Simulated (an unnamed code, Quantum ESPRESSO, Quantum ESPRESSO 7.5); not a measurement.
## germanene, 1 layer: simulated STM images

Aim: filled- and empty-state images of germanene, 1 layer in the Tersoff-Hamann picture.

Method: plane-wave DFT, LDA, GBRV ultrasoft pseudopotentials (geometry and cross-check by the unnamed code with PAW datasets; geometry under PBE), in Quantum ESPRESSO 7.5.

### 1. The structure

The cell holds 2 atoms: 2 Ge. Its edges and angles: a = 4.060 Å, b = 4.060 Å, c = 16.690 Å, α = 90.0°, β = 90.0°, γ = 120.0°. It derives from Ge. Vacuum lies along c.

### 2. Relaxation with the unnamed code

The geometry comes first, from a plane-wave PAW code, so that the later runs on this slab share one structure.

input.yaml reads:

```yaml
crystal:
  lattice:
    - [4.06, 0.0, 0.0]
    - [-2.03, 3.5160631394, 0.0]
    - [0.0, 0.0, 16.69]
  atoms:
    - { symbol: Ge, position: [0.6666666667, 0.3333333333, 0.4793289395] }
    - { symbol: Ge, position: [0.3333333333, 0.6666666667, 0.5206710605] }
kpoints:
  mp_grid: { grid: [12, 12, 1] }
hamiltonian:
  xc: pbe
scf:
  occupations: { method: fermi_dirac, width: 0.05 }
  convergence: { dr2_threshold: 1.0e-08 }
relax:
  f_tol: 0.02
output:
  write_potential: true
  write_density: true
  volumetric_format: npy
```

The run is started by

```console
$ dft run input.yaml --threads 2 --pin off --max-ram 4096MiB --backend cpu --events-out ev --progress --plain --runs-dir out
```

Numbers of over 12 decimals in the logs are rounded to 6 here.

Output:

```text
Engine: dft, x86_64-unknown-linux-gnu
Pseudopotentials: kind: paw
Pseudopotential: Ge, paw, valence charge 14, recommended cutoff 420 eV (normal), Ge.paw
Functional definition: PBE
  parameter kappa = 0.804
  parameter beta = 0.066725
  exchange = pbe_x(kappa = kappa, mu = beta*pi^2/3)
  correlation = pbe_c(beta = beta)
Crystal: 2 atoms, lattice volume = 238.253 Å³
Basis set: ecut = 420 eV, 4651 PW (Γ), exchange–correlation on 60×60×240 points (8 copies of the dense FFT grid, shifted against one another)
Bands: 18, of which v1, the nominal top of the filled ones, is band 14 counted from 1 (13 counted from 0)
Symmetry: 12 space group operations
Space group: P-3m1 (ITA 164), of the structure as read, at distance tolerance 6.2e-5 Å
k-points: 19 of 144
Non-local potential: Ge, projectors of the file, l = 0: 2, l = 1: 2, l = 2: 3, l = 3: 1
PAW form: soft (Blöchl's): semilocal exchange-correlation on the pseudo side does not see the compensation charge
PAW one-centre angular grid: Ge, 590 points (default); XC on 64 Gauss nodes
Initial density: superposition of atomic densities (neutral atoms: chi_scale 0, normalization atom), corrected by the library's trained network
Initial wavefunctions: pseudopotential atomic-orbital guess
Functional: x = pbe(κ = 0.804, μ = 0.219515), c = pbe(β = 0.066725)
SCF iter   1: F=—  HF=-8589.010307 eV  |F-HF|=—  |Δ(HF+E_count)|=         —  Δρ=1.01e-3  dr2=3.52e-3  ethr=1.77e-3  ⟨swp⟩=6.4  Hψ=1757  notcnv=0
preconditioner: auto → LDOS  [metal: Δε(μ)=0.467 eV  Ē_g=22.308 eV  σ=0.050 eV  W_gap=0.50  n_scr=28 (ndim 8)  ℏωp=12.7 eV  f_vac=0.727  D(μ)=0.28/eV (n_scr^D=2)  β→1.0]
SCF iter   2: F=—  HF=-8589.010189 eV  |F-HF|=—  |Δ(HF+E_count)|=   1.18e-4  Δρ=4.82e-4  dr2=4.16e-4  ethr=1.26e-5  ⟨swp⟩=2.1  Hψ=837  notcnv=0
SCF iter   3: F=—  HF=-8589.010057 eV  |F-HF|=—  |Δ(HF+E_count)|=   1.32e-4  Δρ=1.24e-4  dr2=3.97e-5  ethr=1.49e-6  ⟨swp⟩=2.0  Hψ=645  notcnv=0
SCF iter   4: F=—  HF=-8589.010018 eV  |F-HF|=—  |Δ(HF+E_count)|=   3.89e-5  Δρ=3.40e-5  dr2=2.62e-6  ethr=1.42e-7  ⟨swp⟩=2.0  Hψ=610  notcnv=0
SCF iter   5: F=—  HF=-8589.010023 eV  |F-HF|=—  |Δ(HF+E_count)|=   5.66e-6  Δρ=6.27e-6  dr2=9.20e-8  ethr=9.37e-9  ⟨swp⟩=2.0  Hψ=609  notcnv=0
SCF iter   6: F=-8589.010024 eV  HF=-8589.010024 eV  |F-HF|=2.74e-8  |Δ(HF+E_count)|=   1.95e-7  Δρ=1.88e-6  dr2=7.06e-9  ethr=3.57e-11  ⟨swp⟩=8.9  Hψ=1958  notcnv=0
SCF 1 converged in 6 iterations: F = -8589.010024 eV  dr2 = 7.06e-9
  greatest PAW one-centre occupation: 0.998 electrons in one spin orbital (limit 2), on the Ge atom at site 1 (counted from 0), in its partial waves of l = 2
relax step   1: F+E_penalty+E_count = -8589.01002363 eV  Δ(F+E_penalty+E_count) = +0.000e0 eV  max|allowed force component| = 6.437e-2 eV/Å  Δτ_max = 0.0000 Å  (6 SCF iters, accepted)
Initial density: handed on by an earlier stage of this run
Initial wavefunctions: those handed on with the density
iter 1 solved again at ethr=3.50e-7 eV; its pass at ethr=3.10e-3 eV (dr2=9.80e-5 eV) is discarded
SCF iter   1: F=—  HF=-8589.010588 eV  |F-HF|=—  |Δ(HF+E_count)|=         —  Δρ=2.26e-4  dr2=9.35e-5  ethr=3.50e-7  ⟨swp⟩=2.0  Hψ=1283  notcnv=0
preconditioner: auto → LDOS  [insulator: Δε(μ)=0.510 eV  Ē_g=22.357 eV  σ=0.050 eV  W_gap=0.50  n_scr=28 (ndim 8)  ℏωp=12.7 eV  f_vac=0.726  D(μ)=0.28/eV (n_scr^D=2)  ε∞_Penn≈1.3  β→1.0]
SCF iter   2: F=—  HF=-8589.010555 eV  |F-HF|=—  |Δ(HF+E_count)|=   3.30e-5  Δρ=3.88e-5  dr2=6.50e-6  ethr=3.34e-7  ⟨swp⟩=2.0  Hψ=419  notcnv=0
SCF iter   3: F=—  HF=-8589.010561 eV  |F-HF|=—  |Δ(HF+E_count)|=   6.12e-6  Δρ=1.10e-5  dr2=4.57e-7  ethr=2.32e-8  ⟨swp⟩=2.9  Hψ=613  notcnv=0
SCF iter   4: F=—  HF=-8589.010561 eV  |F-HF|=—  |Δ(HF+E_count)|=   1.89e-7  Δρ=3.33e-6  dr2=1.47e-8  ethr=1.63e-9  ⟨swp⟩=2.0  Hψ=610  notcnv=0
SCF iter   5: F=-8589.010561 eV  HF=-8589.010561 eV  |F-HF|=8.04e-9  |Δ(HF+E_count)|=   5.35e-9  Δρ=8.60e-7  dr2=1.46e-9  ethr=3.57e-11  ⟨swp⟩=7.9  Hψ=2039  notcnv=0
SCF 2 converged in 5 iterations: F = -8589.010561 eV  dr2 = 1.46e-9
relax step   2: F+E_penalty+E_count = -8589.01056125 eV  Δ(F+E_penalty+E_count) = -5.376e-4 eV  max|allowed force component| = 5.867e-5 eV/Å  Δτ_max = 0.0084 Å  (5 SCF iters, accepted)
NSCF: frozen V_eff on 19 k-points
the band table was solved once a step of the walk had ended and its energy, with any forces and stress, was formed, with the checks that follow a solve (2269 applications of the Hamiltonian). They found nothing against the state; the energy, forces and stress were not computed again (output.eigenvalues in the input reference)
WARN: The input density's exchange-correlation potential varies sharply where the density is thin. Do not read a vacuum level from v_tot or v_xc, or from such a field of the output density. On a cell that repeats whose density bears no net charge and no dipole along the vacuum's axis use v_es (v_loc + v_h of the components); under efield.dipole_correction with no amplitude use v_es + v_field, which holds any external [...]
SCF converged after 5 iterations
Free energy (F): -8589.010561 eV
Harris-Foulkes:  -8589.010561 eV  (|F-HF|=8.04e-9)
Internal energy: -8589.008623 eV  (E = F + TS)
E sigma→0 (E₀):  -8589.009592 eV
Entropy (-TS):   -0.001938 eV (-0.969 meV/atom)
Fermi energy:    -2.039044 eV
--- Per-component energies (eV) ---
  E_band       = -584.203733
  E_kinetic    = 219.767960
  E_local      = -15485.626959  (includes V_loc(G=0)·N_el)
  E_nonlocal   = 834.114282
  E_hartree    = 7297.223974
  E_xc         = -149.339745
  E_vxc        = -126.559068  (∫ρ·V_xc dr)
  E_paw        = -4036.689692  (= ΣΔE_a)
  E_vpaw       = -620.351457  (= ΣTr[D̂ρ^β])
  E_aug_tail   = 0.000632  (compensation charges beyond the density's cutoff)
  E_ewald      = 2731.540925
  E_smearing   = -0.001938  (= −TS)
  E_closure    = 0.000000  (closes the sum)
  Σ components = -8589.010561   (vs F -8589.010561, Δ=0.00e0)
--- Forces (eV/Å), atoms counted from 1 ---
  atom   1  Ge     0.00000000     0.00000000     0.00005867
  atom   2  Ge     0.00000000     0.00000000    -0.00005867
  max |Σ_I F_I| component: 0.00e0 eV/Å
--- Band table (eV; the first three rows and the last of 19) ---
  k-point 0: bands = [... 10 lower, -13.2639, -5.5492, -2.5548, -2.5548, -1.6703, 0.2982, 1.7710, 1.7710]
  k-point 1: bands = [... 10 lower, -13.1892, -5.6188, -3.4105, -2.7092, -0.7934, 0.3316, 1.6745, 2.0555]
  k-point 2: bands = [... 10 lower, -12.9665, -6.0554, -4.1110, -3.0653, -0.1631, 0.3837, 1.9132, 2.6143]
  k-point 18: bands = [... 10 lower, -10.2723, -10.2723, -5.7423, -2.0390, -2.0390, 2.3793, 4.0709, 4.0709]
--- Relaxed structure (2 steps of the walk, 2 accepted, 0 SCFs on fresh bases) ---
  F+E_penalty+E_count = -8589.01056125 eV   max|allowed force component| = 5.867e-5 eV/Å
  atoms:
    - { symbol: Ge, position: [0.666667, 0.333333, 0.479832] }
    - { symbol: Ge, position: [0.333333, 0.666667, 0.520168] }
```

It took 3.9 s on 2 threads of Intel Xeon Platinum 8488C (Sapphire Rapids), shared host; peak memory 0.54 GiB.

Relaxation path:

| step | energy less that of the first step (eV) | largest force component (eV/Å) |
| --- | --- | --- |
| 1 | 0.0000 | 0.0644 |
| 2 | -0.0005 | 0.0001 |

Final coordinates:

```
Ge
1.0
     4.06000    0.00000    0.00000
    -2.03000    3.51606    0.00000
     0.00000    0.00000   16.69000
Ge
2
Direct
  0.66667 0.33333 0.47983
  0.33333 0.66667 0.52017
```

Read from the output:

| Quantity | Value |
| --- | --- |
| free energy | -8589.0106 eV |
| energy at zero smearing | -8589.0096 eV |
| smearing term TS | 0.001938 eV |
| Fermi energy | -2.039 eV |
| symmetry operations | 12 |

### 3. Ground state

Both faces are alike, so no dipole correction is needed.

Level of this step: plane-wave DFT, LDA, GBRV ultrasoft pseudopotentials (Quantum ESPRESSO 7.5).

scf.in reads:

```
&control
  prefix = 'scf'
  outdir = './out'
  pseudo_dir = './pseudo'
  calculation = 'scf'
  tprnfor = .true.
/
&system
  ibrav = 0
  nat = 2
  ntyp = 1
  ecutwfc = 40
  ecutrho = 200
  occupations = 'smearing'
  smearing = 'gaussian'
  degauss = 0.01
/
&electrons
  conv_thr = 1e-07
  mixing_beta = 0.4
  electron_maxstep = 120
  mixing_mode = 'local-TF'
/
ATOMIC_SPECIES
  Ge  72.6300  ge_lda_v1.4.uspp.F.UPF
CELL_PARAMETERS angstrom
  4.06000000002031 0.00000000000000 0.00000000000000
  -2.03000000001016 3.51606313938241 0.00000000000000
  0.00000000000000 0.00000000000000 16.69000000000000
ATOMIC_POSITIONS crystal
  Ge  0.666666666667 0.333333333333 0.479832091835
  Ge  0.333333333333 0.666666666667 0.520167908165
K_POINTS automatic
  12 12 1 0 0 0
```

The run is started by

```console
$ OMP_NUM_THREADS=1 mpirun -n 2 pw.x -nk 2 -in scf.in > scf.out
```

Output:

```text
Program PWSCF v.7.5 starts
[citation notice left out]

     Parallel version (MPI & OpenMP), running on       2 processor cores
     Number of MPI processes:                 2
     Threads/MPI process:                     1

     MPI processes distributed on     1 nodes
[...]
Current dimensions of program PWSCF are:
     Max number of different atomic species (ntypx) = 10
     Max number of k-points (npk) =  40000
     Max angular momentum in pseudopotentials (lmaxx) =  4
     Message from routine setup:
     using ibrav=0 with symmetry is DISCOURAGED, use correct ibrav instead

     K-points division:     npool     =       2
     Subspace diagonalization in iterative solution of the eigenvalue problem:
     a serial algorithm will be used

     G-vector sticks info
     --------------------
     sticks:   dense  smooth     PW     G-vecs:    dense   smooth      PW
     Sum         817     649    199                76845    55087    8883

     Using Slab Decomposition

     bravais-lattice index     =            0
     lattice parameter (alat)  =       7.6723  a.u.
     unit-cell volume          =    1607.8134 (a.u.)^3
     number of atoms/cell      =            2
     number of atomic types    =            1
     number of electrons       =        28.00
     number of Kohn-Sham states=           18
     kinetic-energy cutoff     =      40.0000  Ry
     charge density cutoff     =     200.0000  Ry
     scf convergence threshold =      1.0E-07
     mixing beta               =       0.4000
     number of iterations used =            8  local-TF  mixing
     Exchange-correlation=  SLA  PZ   NOGX NOGC
                           (   1   1   0   0   0   0   0)

     celldm(1)=   7.672288  celldm(2)=   0.000000  celldm(3)=   0.000000
     celldm(4)=   0.000000  celldm(5)=   0.000000  celldm(6)=   0.000000

     crystal axes: (cart. coord. in units of alat)
               a(1) = (   1.000000   0.000000   0.000000 )
               a(2) = (  -0.500000   0.866025   0.000000 )
               a(3) = (   0.000000   0.000000   4.110837 )

     reciprocal axes: (cart. coord. in units 2 pi/alat)
               b(1) = (  1.000000  0.577350 -0.000000 )
               b(2) = (  0.000000  1.154701  0.000000 )
               b(3) = (  0.000000 -0.000000  0.243259 )

     PseudoPot. # 1 for Ge read from file:
     ./pseudo/ge_lda_v1.4.uspp.F.UPF
     Pseudo is Ultrasoft + core correction, Zval = 14.0
     Generated by new atomic code, or converted to UPF format
     Using radial grid of  873 points,  6 beta functions with:
                l(1) =   0
                l(2) =   0
                l(3) =   1
                l(4) =   1
                l(5) =   2
                l(6) =   2
     Q(r) pseudized with  8 coefficients,  rinner =    1.400   1.400   1.400
                                                       1.400   1.400

     atomic species   valence    mass     pseudopotential
     Ge               14.00    72.63000     Ge( 1.00)

     12 Sym. Ops., with inversion, found

   Cartesian axes

     site n.     atom                  positions (alat units)
         1        Ge     tau(   1) = (   0.5000000   0.2886751   1.9725117  )
         2        Ge     tau(   2) = (  -0.0000000   0.5773503   2.1383257  )

     number of k points=    19  Gaussian smearing, width (Ry)=  0.0100
                       cart. coord. in units 2pi/alat
        k(    1) = (   0.0000000   0.0000000   0.0000000), wk =   0.0138889
        k(    2) = (   0.0000000   0.0962250   0.0000000), wk =   0.0833333
        k(    3) = (   0.0000000   0.1924501   0.0000000), wk =   0.0833333
        k(    4) = (   0.0000000   0.2886751   0.0000000), wk =   0.0833333
        k(    5) = (   0.0000000   0.3849002   0.0000000), wk =   0.0833333
        k(    6) = (   0.0000000   0.4811252   0.0000000), wk =   0.0833333
        k(    7) = (   0.0000000  -0.5773503   0.0000000), wk =   0.0416667
        k(    8) = (   0.0833333   0.1443376   0.0000000), wk =   0.0833333
        k(    9) = (   0.0833333   0.2405626   0.0000000), wk =   0.1666667
        k(   10) = (   0.0833333   0.3367877   0.0000000), wk =   0.1666667
[...]
k(   19) = (   0.3333333   0.5773503   0.0000000), wk =   0.0277778

     Dense  grid:    76845 G-vectors     FFT dimensions: (  36,  36, 144)

     Smooth grid:    55087 G-vectors     FFT dimensions: (  32,  32, 128)

     Initial potential from superposition of free atoms

     starting charge      27.9986, renormalised to      28.0000

     negative rho (up, down):  2.873E-04 0.000E+00
     Starting wfcs are   18 randomized atomic wfcs

     Self-consistent Calculation

     iteration #  1     ecut=    40.00 Ry     beta= 0.40
     Davidson diagonalization with overlap
     ethr =  1.00E-02,  avg # of iterations =  3.8

     Threshold (ethr) on eigenvalues was too large:
     Diagonalizing with lowered threshold

     Davidson diagonalization with overlap
     ethr =  1.20E-04,  avg # of iterations =  3.3

     negative rho (up, down):  3.646E-07 0.000E+00

     total energy              =    -426.08418055 Ry
     estimated scf accuracy    <       0.03678498 Ry

     iteration #  2     ecut=    40.00 Ry     beta= 0.40
[...]
total energy              =    -426.07545597 Ry
     estimated scf accuracy    <       0.02103538 Ry

     iteration #  3     ecut=    40.00 Ry     beta= 0.40
[...]
total energy              =    -426.07657582 Ry
     estimated scf accuracy    <       0.00232020 Ry

     iteration #  4     ecut=    40.00 Ry     beta= 0.40
[...]
total energy              =    -426.07652698 Ry
     estimated scf accuracy    <       0.00116572 Ry

     iteration #  5     ecut=    40.00 Ry     beta= 0.40
[...]
total energy              =    -426.07613724 Ry
     estimated scf accuracy    <       0.00084927 Ry

     iteration #  6     ecut=    40.00 Ry     beta= 0.40
[...]
negative rho (up, down):  1.399E-04 0.000E+00

[...]
total energy              =    -426.07622594 Ry
     estimated scf accuracy    <       0.00017631 Ry

     iteration #  7     ecut=    40.00 Ry     beta= 0.40
[...]
negative rho (up, down):  1.644E-03 0.000E+00

[...]
total energy              =    -426.07632629 Ry
     estimated scf accuracy    <       0.00008991 Ry

     iteration #  8     ecut=    40.00 Ry     beta= 0.40
[...]
negative rho (up, down):  1.672E-04 0.000E+00

[...]
total energy              =    -426.07633852 Ry
     estimated scf accuracy    <       0.00000760 Ry

     iteration #  9     ecut=    40.00 Ry     beta= 0.40
[...]
negative rho (up, down):  7.521E-05 0.000E+00

[...]
total energy              =    -426.07633941 Ry
     estimated scf accuracy    <       0.00000144 Ry

     iteration # 10     ecut=    40.00 Ry     beta= 0.40
[...]
negative rho (up, down):  6.148E-05 0.000E+00

[...]
End of self-consistent calculation

          k = 0.0000 0.0000 0.0000 (  6957 PWs)   bands (ev):

   -26.9434 -26.9434 -26.8901 -26.8901 -26.8761 -26.8051 -26.7182 -26.7182
   -26.6912 -26.6912 -13.5990  -5.8814  -2.8358  -2.8358  -2.0983   0.0217
     1.4655   1.4655

          k = 0.0000 0.0962 0.0000 (  6893 PWs)   bands (ev):

   -26.9468 -26.9467 -26.8917 -26.8858 -26.8721 -26.8022 -26.7262 -26.7260
   -26.6854 -26.6834 -13.5244  -5.9584  -3.7204  -2.9904  -1.1845   0.0538
     1.3556   1.7493

          k = 0.0000 0.1925 0.0000 (  6877 PWs)   bands (ev):

   -26.9538 -26.9532 -26.8973 -26.8763 -26.8632 -26.7941 -26.7396 -26.7391
   -26.6771 -26.6702 -13.3021  -6.4103  -4.4046  -3.3467  -0.5411   0.0986
     1.5762   2.4957

          k = 0.0000 0.2887 0.0000 (  6853 PWs)   bands (ev):

   -26.9607 -26.9579 -26.9060 -26.8665 -26.8560 -26.7831 -26.7517 -26.7485
   -26.6723 -26.6579 -12.9390  -7.3578  -4.4177  -3.7364  -0.6980   0.0259
     2.0811   2.9189

          k = 0.0000 0.3849 0.0000 (  6830 PWs)   bands (ev):

   -26.9658 -26.9588 -26.9161 -26.8592 -26.8537 -26.7749 -26.7605 -26.7481
   -26.6719 -26.6483 -12.4541  -8.4186  -4.1016  -4.0587  -1.0678  -0.3004
     2.3262   3.4661

          k = 0.0000 0.4811 0.0000 (  6872 PWs)   bands (ev):

   -26.9688 -26.9563 -26.9258 -26.8552 -26.8544 -26.7727 -26.7653 -26.7398
   -26.6745 -26.6421 -11.9147  -9.3381  -4.2658  -3.7016  -1.4411  -0.6831
     2.7660   4.0132

[...]
the Fermi energy is    -2.3275 ev

!    total energy              =    -426.07633965 Ry
     estimated scf accuracy    <       0.00000009 Ry
     smearing contrib. (-TS)   =      -0.00015901 Ry
     internal energy E=F+TS    =    -426.07618064 Ry

     The total energy is F=E-TS. E is the sum of the following terms:
     one-electron contribution =   -1054.89981190 Ry
     hartree contribution      =     542.38850483 Ry
     xc contribution           =    -114.32942854 Ry
     ewald contribution        =     200.76455498 Ry

     convergence has been achieved in  10 iterations

     negative rho (up, down):  6.148E-05 0.000E+00

     Forces acting on atoms (cartesian axes, Ry/au):

     atom    1 type  1   force =     0.00000000    0.00000000    0.00965098
     atom    2 type  1   force =     0.00000000    0.00000000   -0.00965098

     Total force =     0.013649     Total SCF correction =     0.000465

[...]
=------------------------------------------------------------------------------=
   JOB DONE.
=------------------------------------------------------------------------------=
```

Numbers from this step:

```
free energy             : -5797.0639 eV
energy at zero smearing : -5797.0628 eV
Fermi energy            : -2.328 eV
```

(Continued in part 2 of 3.)

[Logs are printed without paths, hosts, clocks, repeated set-up lines and the standing remarks that a program may print on its own settings, such as how far it seeks lower states.]

[Hosts, paths, dates, database ids (printed as entryN), source tags and the programs' standing remarks are cut or masked in the printed files.]

[Maps of the electrostatic potential energy from the unnamed code leave out the sawtooth potential of an applied field or a dipole correction, so their vacuum need not be flat; planar profiles and work functions include it.]
